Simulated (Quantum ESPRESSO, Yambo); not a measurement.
WS2 (2H monolayer), treated twice.

The cell holds 3 atoms: 1 W and 2 S. Cell: a = 3.187 Å, b = 3.187 Å, c = 16.000 Å, α = 90.0°, β = 90.0°, γ = 120.0°. Vacuum lies along c.

```xyz
3
Lattice="3.1869 0.0000 0.0000 -1.5935 2.7600 0.0000 0.0000 0.0000 16.0000" Properties=species:S:1:pos:R:3
W     0.0000    1.8400    8.0000
S     1.5935    0.9200    9.5714
S     1.5935    0.9200    6.4286
```

The structure was relaxed with PBE. The runs that relaxed it are not among those shown. Spin-orbit coupling is left out unless a run names it.

The first (Yambo, G0W0 on PBE, norm-conserving files, 9×9×1 mesh, 184 bands, screening to 176.9 eV, Godby-Needs plasmon pole) moved the gap on the mesh from 1.81 eV to 2.84 eV.

What gap does the second give (Yambo, one-shot Hartree-Fock on PBE, norm-conserving files, 9×9×1 mesh, 184 bands, static)?

6.42 eV, that is +3.58 eV from the first. Without screening, exchange opens the gap far too much.

The many-body steps are scalar-relativistic: spin-orbit coupling is not in them.

Measured cost of this study's runs, whether or not they are used above (WS2, 3 atoms, cutoff 62 Ry), all on 8 MPI ranks of Arm Neoverse V2, shared host:

| program | run | level | k-mesh | bands | screening cutoff | frequencies | wall time |
| --- | --- | --- | --- | --- | --- | --- | --- |
| Quantum ESPRESSO's pw.x | SCF | PBE | 12×12×1 | – | – | – | 9.2 s |
| Quantum ESPRESSO's pw.x | states at fixed density | PBE | 9×9×1 | 381 | – | – | 81 s |

Each time is that of one step. Some steps read the files of earlier runs, which need not all be listed here.

[Paths, hosts, dates, memory and timing lines, banners, echoed tables and standing remarks are left out of the program output.]

[Logs are printed without paths, hosts, clocks, repeated set-up lines and the standing remarks that a program may print on its own settings, such as how far it seeks lower states.]

[Runs of the session that timed out or met a known fault of the program may be left out.]

[Hosts, paths, dates, database ids (printed as entryN), source tags and the programs' standing remarks are cut or masked in the printed files.]

[This study's Quantum ESPRESSO runs used version 7.5.]
